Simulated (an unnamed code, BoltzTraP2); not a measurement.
## MgSnO2 (invented, alpha-NaFeO2 type): deformation potentials from strained cells

Aim: how do the band edges of MgSnO2 (invented, alpha-NaFeO2 type) move and split under small strains? The cell was relaxed beforehand at this level; its volume lies 12.2 % over that of the starting entry.

Main program and level: unnamed code; DFT PBEsol, scalar-relativistic, plane waves, PAW.

## Step 1: Starting point

Symmetry: R-3m, No. 166, trigonal system. Conventional cell: a = 3.193 Å, b = 3.193 Å, c = 17.025 Å, α = 90.00°, β = 90.00°, γ = 120.00°. Nearest to Mg lie 6 O at 2.16 Å. Nearest to Sn lie 6 O at 2.52 Å. Nearest to O lie 3 Mg at 2.16 Å and 3 Sn at 2.52 Å. Farther neighbours and most contacts between anions are not listed.

## Step 2: Tighter thresholds

The runs that follow take small differences, which need a base closer to rest than an ordinary relaxation gives.

Input file input.yaml:

```yaml
crystal:
  lattice:
    - [1.5964987766, 0.9217389984, 5.6750353406]
    - [-1.5964987766, 0.9217389984, 5.6750353406]
    - [0.0, -1.8434779969, 5.6750353405]
  atoms:
    - { symbol: Mg, position: [1.0, 0.0, 0.0] }
    - { symbol: Sn, position: [0.5, 0.5, 0.5] }
    - { symbol: O, position: [0.267295374, 0.267295374, 0.267295374] }
    - { symbol: O, position: [0.732704626, 0.732704626, 0.732704626] }
kpoints:
  mp_grid: { grid: [15, 15, 15] }
hamiltonian:
  xc: pbesol
scf:
  occupations: { method: gaussian, width: 0.01 }
output:
  forces: true
  stress: true
  eigenvalues: true
relax:
  adjacent_minimum: "off"
  f_tol: 0.001
  max_steps: 60
  cell: { stress_tol: 0.01 }
```

Launch:

```bash
dft run input.yaml --threads 2 --pin off --max-ram 5120MiB --backend cpu --events-out ev --progress --plain --runs-dir out
```

Numbers of over 12 decimals in the logs are rounded to 6 here.

The program printed:

```text
[...]
cell:  # Å, volume = 50.1139 Å³
    - [1.596580, 0.921786, 5.675267]
    - [-1.596580, 0.921786, 5.675267]
    - [0, -1.843571, 5.675267]
  atoms:
    - { symbol: Mg, position: [1.0, 0.0, -5.551115123125783e-17] }
    - { symbol: Sn, position: [0.5, 0.5, 0.500000] }
    - { symbol: O, position: [0.267282, 0.267282, 0.267282] }
    - { symbol: O, position: [0.732718, 0.732718, 0.732718] }
[key lines of the parts left out:]
SCF converged after 10 iterations
Free energy (F): -8985.105138 eV
Fermi energy:    10.576104 eV
P = ⅓ Tr σ = 0.0013 GPa (0.013 kbar)
```

It took 50 s on 2 threads of Arm Neoverse V2, shared host; peak memory 0.58 GiB; 98 s of CPU time.

Little changed from the start: no atom moved by 0.005 Å and no cell edge by 0.1 %.

Numbers from this step:

```yaml
free_energy: -8985.1051 eV
pressure: 0.001301 GPa
energy_per_atom: -2246.2763 eV
volume_per_atom: 12.53 Å³
vbm_k: 0.4667, 0.4667, -0.4667
cbm_k: 0, 0.4667, 0.4667
gap_on_the_ground_state_mesh: 0.1654 eV
direct_gap_on_the_ground_state_mesh: 1.347 eV
```

## Step 3: Curvature at the band edges

The curvature is taken from levels at small steps around each extremum, in 13 directions and at two step lengths.

Input file input.yaml:

```yaml
crystal:
  lattice:
    - [1.5965796952, 0.9217857167, 5.6752672507]
    - [-1.5965796952, 0.9217857167, 5.6752672507]
    - [0.0, -1.8435714337, 5.6752672506]
  atoms:
    - { symbol: Mg, position: [1.0, 0.0, 0.0] }
    - { symbol: Sn, position: [0.5, 0.5, 0.5] }
    - { symbol: O, position: [0.2672818626, 0.2672818626, 0.2672818626] }
    - { symbol: O, position: [0.7327181374, 0.7327181374, 0.7327181374] }
kpoints:
  mp_grid: { grid: [15, 15, 15] }
hamiltonian:
  xc: pbesol
scf:
  occupations: { method: gaussian, width: 0.01 }
  n_extra_bands: 10
output:
  eigenvalues: true
  eigenstates:
    kpoints:
      - [0.0, -0.5, -0.5]
      - [0.002032828, -0.502032828, -0.5]
      - [0.001173654, -0.498826346, -0.502347308]
      - [0.007225975, -0.492774025, -0.492774025]
      - [0.002267325, -0.500607528, -0.501659797]
      - [0.000607528, -0.502267325, -0.498340203]
      - [0.006546962, -0.496327891, -0.494890464]
      - [-0.003672109, -0.506546962, -0.505109536]
      [... 151 more points cut here ...]
checkpoint:
  read: start.run
  write: ck
  compress: false
  write_wavefunctions: false
  write_every: 100000
```

The program printed:

```text
Warning: checkpoint.read: basis.xc_grid differs: saved 2, current 1 (points along each axis for each point of the dense box; where the key is left out runs that use forces, runs that use the stress, dielectric runs by a finite field, finite-displacement phonons, runs of phonons.displacement_patterns under a GGA or a meta-GGA, phonons by method: dfpt, dielectric runs by the response, runs on support functions, runs on [...]
[...]
--- Band table (eV; the first three rows and the last of 344) ---
  k-point 0: bands = [... 14 lower, 8.1725, 8.1725, 8.5088, 8.5088, 13.1858, 16.7103, 18.9863, 18.9863, ... 6 higher]
  k-point 1: bands = [... 14 lower, 8.1438, 8.1874, 8.4811, 8.8594, 13.3196, 16.7974, 18.2990, 18.8356, ... 6 higher]
  k-point 2: bands = [... 14 lower, 8.0647, 8.1741, 8.4005, 9.3092, 13.6682, 16.7350, 17.1827, 18.4487, ... 6 higher]
  k-point 343: bands = [... 14 lower, 8.0507, 8.3366, 8.5756, 10.4934, 12.1094, 17.3987, 18.4955, 18.9744, ... 6 higher]
[key lines of the parts left out:]
SCF converged after 6 iterations
Free energy (F): -8985.105144 eV
Fermi energy:    10.576107 eV
```

The job ended after 11 s (2 threads; peak memory 0.58 GiB).

This step gave:

```
gap                             : 0.0856 eV
least direct gap at the extrema : 1.279 eV
```

Principal masses from central differences at 0.008 and 0.03 1/Å; none where several bands meet, where no mass tensor could be fitted or where the gap at the point is too small for a parabola. Band extrema:

```tsv
band	point	k1	k2	k3	valleys in the zone	degeneracy	E - E_VBM (eV)	direct gap there (eV)	m1 (m_e)	m2 (m_e)	m3 (m_e)	DOS mass of one valley (m_e)	conductivity mass (m_e)	non-parabolicity (1/eV)
conduction	F	0	-0.5	-0.5	3	1	0.0856	1.58	0.253	0.483	0.582	0.414	0.387	-
valence	T	-0.5	-0.5	-0.5	1	1	0	1.279	0.14	2.89	2.93	1.06	0.382	-
valence	Γ-S_0 0.76	0	0.2606	-0.2604	6	1	-0.0653	1.477	0.47	0.728	5.1	1.2	0.812	-
```

The refined gap is 0.086 eV, 80 meV under the value on the ground-state mesh, which misses an extremum.

## Step 4: Strained cell: uniform, +0.5 %

Uniform scaling of the cell gives the volume potentials and the stiffness against it.

The cell differs from the one that the last finished run ended in (a 5.967 → 5.997 Å, b 5.967 → 5.997 Å, c 5.967 → 5.997 Å).

Input file input.yaml:

```yaml
crystal:
  lattice:
    - [1.6045625936, 0.9263946452, 5.7036435869]
    - [-1.6045625936, 0.9263946452, 5.7036435869]
    - [0.0, -1.8527892908, 5.7036435869]
  atoms:
    - { symbol: Mg, position: [1.0, 0.0, 0.0] }
    - { symbol: Sn, position: [0.5, 0.5, 0.5] }
    - { symbol: O, position: [0.2672818626, 0.2672818626, 0.2672818626] }
    - { symbol: O, position: [0.7327181374, 0.7327181374, 0.7327181374] }
kpoints:
  mp_grid: { grid: [12, 12, 12] }
hamiltonian:
  xc: pbesol
scf:
  occupations: { method: gaussian, width: 0.01 }
  n_extra_bands: 7
output:
  forces: true
  stress: true
  eigenvalues: true
  eigenstates:
    kpoints: [[0.0, 0.5, 0.5], [0.5, 0.0, 0.5], [0.5, 0.5, 0.0], [0.5, 0.5, 0.5]]
  write_potential: true
  volumetric_format: npy
relax:
  adjacent_minimum: "off"
  f_tol: 0.002
  max_steps: 30
```

The program printed:

```text
[...]
--- Relaxed structure (3 steps of the walk, 3 accepted, 0 SCFs on fresh bases) ---
  F+E_penalty+E_count = -8985.10094872 eV   max|allowed force component| = 3.490e-6 eV/Å
  atoms:
    - { symbol: Mg, position: [1.0, 0.0, 0.0] }
    - { symbol: Sn, position: [0.500000, 0.500000, 0.5] }
    - { symbol: O, position: [0.267129, 0.267129, 0.267129] }
    - { symbol: O, position: [0.732871, 0.732871, 0.732871] }
[key lines of the parts left out:]
SCF converged after 7 iterations
Free energy (F): -8985.100949 eV
Fermi energy:    10.336959 eV
P = ⅓ Tr σ = -1.7687 GPa (-17.687 kbar)
```

Wall time 16 s (2 threads); peak memory 0.47 GiB.

Hardly anything moved in the relaxation; the energy changed by under 0.2 meV an atom.

From the run's Fermi level; bands 1 to 18 are filled. Levels at the listed points:

```tsv
k1	k2	k3	band 16 (eV)	band 17 (eV)	band 18 (eV)	band 19 (eV)	band 20 (eV)	band 21 (eV)
0	0.5	0.5	-2.589	-2.295	-1.556	0.0587	5.392	5.757
0.5	0	0.5	-2.589	-2.295	-1.556	0.0587	5.392	5.757
0.5	0.5	0	-2.589	-2.295	-1.556	0.0587	5.392	5.757
0.5	0.5	0.5	-1.935	-1.935	-0.0578	1.188	6.703	8.453
```

The pressure is -1.77 GPa.

## Step 5: Strained cell: uniform, -0.5 %

The opposite sign, so that central differences cancel the even orders.

The cell differs from the one that the last finished run ended in (a 5.997 → 5.937 Å, b 5.997 → 5.937 Å, c 5.997 → 5.937 Å).

Edit input.yaml of step 4 so:

```diff
@@ -2,5 +2,5 @@
   lattice:
-    - [1.6045625936, 0.9263946452, 5.7036435869]
-    - [-1.6045625936, 0.9263946452, 5.7036435869]
-    - [0.0, -1.8527892908, 5.7036435869]
+    - [1.5885967967, 0.9171767881, 5.6468909144]
+    - [-1.5885967967, 0.9171767881, 5.6468909144]
+    - [0.0, -1.8343535765, 5.6468909144]
   atoms:
```

The program printed:

```text
[...]
Crystal: 4 atoms, lattice volume = 49.366 Å³
Basis set: ecut = 420 eV, 973 PW (Γ), FFT grids on a1−a2, a2, −a2+a3, exchange–correlation on 48×80×48 points (8 copies of the dense FFT grid, shifted against one another)
Bands: 25, of which v1, the nominal top of the filled ones, is band 18 counted from 1 (17 counted from 0)
Symmetry: 12 space group operations
[...]
--- Relaxed structure (3 steps of the walk, 3 accepted, 0 SCFs on fresh bases) ---
  F+E_penalty+E_count = -8985.10077484 eV   max|allowed force component| = 5.115e-6 eV/Å
  atoms:
    - { symbol: Mg, position: [1.0, 0.0, -5.551115123125783e-17] }
    - { symbol: Sn, position: [0.5, 0.5, 0.500000] }
    - { symbol: O, position: [0.267435, 0.267435, 0.267435] }
    - { symbol: O, position: [0.732565, 0.732565, 0.732565] }
[key lines of the parts left out:]
SCF converged after 7 iterations
Free energy (F): -8985.100775 eV
Fermi energy:    10.800353 eV
P = ⅓ Tr σ = 1.8953 GPa (18.953 kbar)
```

The job ended after 15 s (2 threads; peak memory 0.47 GiB).

No atom moved by 0.005 Å in the relaxation.

From the run's Fermi level; bands 1 to 18 are filled. Levels at the listed points:

```tsv
k1	k2	k3	band 16 (eV)	band 17 (eV)	band 18 (eV)	band 19 (eV)	band 20 (eV)	band 21 (eV)
0	0.5	0.5	-2.665	-2.38	-1.516	0.0281	5.523	5.889
0.5	0	0.5	-2.665	-2.38	-1.516	0.0281	5.523	5.889
0.5	0.5	0	-2.665	-2.38	-1.516	0.0281	5.523	5.889
0.5	0.5	0.5	-2.002	-2.002	-0.0261	1.287	6.777	8.693
```

The pressure is 1.90 GPa.

## Step 6: Strained cell: along x, +0.5 %

A stretch along x gives the potentials and stresses for that axis.

Edit input.yaml of step 5 so:

```diff
@@ -2,5 +2,5 @@
   lattice:
-    - [1.5885967967, 0.9171767881, 5.6468909144]
-    - [-1.5885967967, 0.9171767881, 5.6468909144]
-    - [0.0, -1.8343535765, 5.6468909144]
+    - [1.6045625936, 0.9217857167, 5.6752672507]
+    - [-1.6045625936, 0.9217857167, 5.6752672507]
+    - [0.0, -1.8435714337, 5.6752672506]
   atoms:
```

The program printed:

```text
[...]
Crystal: 4 atoms, lattice volume = 50.364 Å³
Basis set: ecut = 420 eV, 1003 PW (Γ), FFT grids on a1−a2, a2, −a2+a3, exchange–correlation on 48×80×48 points (8 copies of the dense FFT grid, shifted against one another)
Bands: 25, of which v1, the nominal top of the filled ones, is band 18 counted from 1 (17 counted from 0)
Symmetry: 4 space group operations
[...]
--- Relaxed structure (4 steps of the walk, 4 accepted, 0 SCFs on fresh bases) ---
  F+E_penalty+E_count = -8985.10444004 eV   max|allowed force component| = 5.548e-5 eV/Å
  atoms:
    - { symbol: Mg, position: [1.0, -5.551115123125783e-17, 0.0] }
    - { symbol: Sn, position: [0.500000, 0.500000, 0.5] }
    - { symbol: O, position: [0.266814, 0.266814, 0.268091] }
    - { symbol: O, position: [0.733186, 0.733186, 0.731909] }
[key lines of the parts left out:]
SCF converged after 6 iterations
Free energy (F): -8985.104440 eV
Fermi energy:    10.498875 eV
P = ⅓ Tr σ = -0.5392 GPa (-5.392 kbar)
```

Wall time 47 s (2 threads); peak memory 0.69 GiB; 93 s of CPU time.

No atom moved by 0.005 Å in the relaxation.

From the run's Fermi level; bands 1 to 18 are filled. Levels at the listed points:

```tsv
k1	k2	k3	band 16 (eV)	band 17 (eV)	band 18 (eV)	band 19 (eV)	band 20 (eV)	band 21 (eV)
0	0.5	0.5	-2.614	-2.329	-1.552	0.0608	5.429	5.825
0.5	0	0.5	-2.614	-2.329	-1.552	0.0608	5.429	5.825
0.5	0.5	0	-2.623	-2.348	-1.53	0.0475	5.414	5.724
0.5	0.5	0.5	-1.979	-1.968	-0.0475	1.204	6.718	8.464
```

## Step 7: Strained cell: along x, -0.5 %

The same strain reversed: the difference of the two runs gives the linear term.

Edit input.yaml of step 6 so:

```diff
@@ -2,4 +2,4 @@
   lattice:
-    - [1.6045625936, 0.9217857167, 5.6752672507]
-    - [-1.6045625936, 0.9217857167, 5.6752672507]
+    - [1.5885967967, 0.9217857167, 5.6752672507]
+    - [-1.5885967967, 0.9217857167, 5.6752672507]
     - [0.0, -1.8435714337, 5.6752672506]
```

The program printed:

```text
[...]
Crystal: 4 atoms, lattice volume = 49.863 Å³
Basis set: ecut = 420 eV, 987 PW (Γ), FFT grids on a1−a2, a2, −a2+a3, exchange–correlation on 48×80×48 points (8 copies of the dense FFT grid, shifted against one another)
Bands: 25, of which v1, the nominal top of the filled ones, is band 18 counted from 1 (17 counted from 0)
Symmetry: 4 space group operations
[...]
--- Relaxed structure (4 steps of the walk, 4 accepted, 0 SCFs on fresh bases) ---
  F+E_penalty+E_count = -8985.10442485 eV   max|allowed force component| = 6.981e-5 eV/Å
  atoms:
    - { symbol: Mg, position: [1.000000, 5.551115123125783e-17, -5.551115123125783e-17] }
    - { symbol: Sn, position: [0.5, 0.5, 0.500000] }
    - { symbol: O, position: [0.267734, 0.267734, 0.266496] }
    - { symbol: O, position: [0.732266, 0.732266, 0.733504] }
[key lines of the parts left out:]
SCF converged after 6 iterations
Free energy (F): -8985.104425 eV
Fermi energy:    10.628611 eV
P = ⅓ Tr σ = 0.5579 GPa (5.579 kbar)
```

Wall time 47 s (2 threads); peak memory 0.69 GiB.

Hardly anything moved in the relaxation; the energy changed by under 0.2 meV an atom.

From the run's Fermi level; bands 1 to 18 are filled. Levels at the listed points:

```tsv
k1	k2	k3	band 16 (eV)	band 17 (eV)	band 18 (eV)	band 19 (eV)	band 20 (eV)	band 21 (eV)
0	0.5	0.5	-2.634	-2.339	-1.515	0.0322	5.492	5.826
0.5	0	0.5	-2.634	-2.339	-1.515	0.0322	5.492	5.826
0.5	0.5	0	-2.624	-2.319	-1.537	0.0451	5.506	5.929
0.5	0.5	0.5	-1.964	-1.952	-0.0311	1.276	6.768	8.612
```

(Part 1 of 2 ends here.)

[Launcher and loader lines and one remark on files are left out of these logs.]

[Logs are printed without paths, hosts, clocks, repeated set-up lines and the standing remarks that a program may print on its own settings, such as how far it seeks lower states.]

[Hosts, paths, dates, database ids (printed as entryN), source tags and the programs' standing remarks are cut or masked in the printed files.]
